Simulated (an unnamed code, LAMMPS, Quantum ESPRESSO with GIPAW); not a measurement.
# P4Si3Ca2Na4O20: 23Na MQMAS, from peak positions to sites

The model is a phosphosilicate glass of 33 atoms, P4Si3Ca2Na4O20, relaxed by DFT; shifts by GIPAW (PBE, against aqueous Na+), field gradients by PAW. The triple-quantum MAS spectrum is simulated at 11.7 T (131.8 MHz, spin 3/2), sheared, with both axes in ppm so that δ_F1 = δ_iso − (10/17) δ_QIS and the centre of gravity δ_F2 = δ_iso + δ_QIS.

```csv
ridge,atoms,δ_F1 (ppm),δ_F2 (ppm)
1,1,27.29,-45.38
2,1,14.42,-11.95
3,1,12.72,-37.46
4,1,6.16,-6.93
```

Q: What are the isotropic shift and the quadrupolar product behind each ridge?

δ_iso = (17 δ_F1 + 10 δ_F2) / 27 and δ_QIS = (17/27)(δ_F2 − δ_F1) = −25000 (P_Q/ν0)² ppm, with P_Q = |C_Q| (1 + η²/3)^½.

```
ridge  δ_iso (ppm)  P_Q (MHz)  surroundings in the model  mean bond (Å)  bridge angle (°)
    1          0.4       5.64                      Na[4]          2.417                 -
    2          4.7       3.40                      Na[6]          2.454                 -
    3         -5.9       4.69                      Na[4]          2.434                 -
    4          1.3       2.39                      Na[6]          2.496                 -
```

The last columns come from the model and can't be read from the spectrum alone. By surroundings the 23Na shifts are Na[6]: 1.3 to 4.7; Na[4]: -5.9 to 0.4 ppm. A cell this small, quenched at 20 K/ps, samples local units but gives no reliable shares of them. Strain and the lack of motion tend to raise the couplings of tetrahedral and modifier sites above measured ones. The k mesh (2×2×2, shifted) is coarse and was not converged for this cell. The reference line of 23Na has a scatter of 2.9 ppm.

Wall times in the study that this comes from, which may hold more runs than are used here (PBE, Na4Ca2Si3P4O20, 33 atoms, k-mesh 2×2×2), on shared hosts:

| program | run | cutoff | hardware | wall time |
| --- | --- | --- | --- | --- |
| unnamed code | SCF and fields at the nuclei | 420 eV | 4 threads of Intel Xeon 6975P-C (Granite Rapids) | 7.8 s |

Each time is that of one step. Some steps read the files of earlier runs, which need not all be listed here.

[Logs are printed without paths, hosts, clocks, repeated set-up lines and the standing remarks that a program may print on its own settings, such as how far it seeks lower states.]

[Hosts, paths, dates, database ids (printed as entryN), source tags and the programs' standing remarks are cut or masked in the printed files.]

[Where a shifted k mesh is named, it is that of the shielding runs; field gradients and relaxations by the unnamed code can have run on the unshifted mesh.]

[This study's Quantum ESPRESSO runs used a patched development version (8.0dev).]
